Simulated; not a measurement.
```json
{"subject": "3-layer tetragonal SnO (AA) in a perpendicular field", "lattice_ang": [[3.8327, 0.0, 0.0], [0.0, 3.8327, 0.0], [0.0, 0.0, 29.9157]], "atoms": [["Sn", 0.5, 1.0, 0.3008], ["O", 1.0, 0.0, 0.34], ["O", 0.5, 0.5, 0.34], ["Sn", 1.0, 0.5, 0.379], ["Sn", 0.5, 0.0, 0.4612], ["O", 0.0, 1.0, 0.5], ["O", 0.5, 0.5, 0.5], ["Sn", 0.0, 0.5, 0.5388], ["Sn", 0.5, 1.0, 0.621], ["O", 1.0, 0.0, 0.66], ["O", 0.5, 0.5, 0.66], ["Sn", 1.0, 0.5, 0.6992]], "method": "plane-wave DFT, PBE-D3(BJ), built-in PAW (and 3 further levels or steps)", "program": "unnamed code", "settings_of_one_run": "cutoff 420 eV, 12×12×1 k-mesh, smearing width 0.05 eV, 3 layers, stack 3-layer tetragonal SnO (AA), PAW set soft 2", "cost": "12 runs, 32 min in all on 4 threads of Arm Neoverse V1, shared host (the runs of this entry)", "notes": "The program’s warnings: xc potential rough in thin density. Semilocal functionals give gaps that are too small, and excitons are not included. The field series itself is without spin-orbit coupling.", "results": {"gap_without_field": "0.507 eV", "ionisation_energy_upper_face": "4.29 eV", "electron_affinity_upper_face": "3.78 eV", "equivalent_conductor_thickness_atoms_held": "13.1 Å", "equivalent_conductor_thickness_atoms_relaxed": "14.1 Å"}}
```

[Logs are printed without paths, hosts, clocks, repeated set-up lines and the standing remarks that a program may print on its own settings, such as how far it seeks lower states.]

[Hosts, paths, dates, database ids (printed as entryN), source tags and the programs' standing remarks are cut or masked in the printed files.]

[Maps of the electrostatic potential energy from the program leave out the sawtooth potential of an applied field or a dipole correction, so their vacuum need not be flat; planar profiles and work functions include it.]
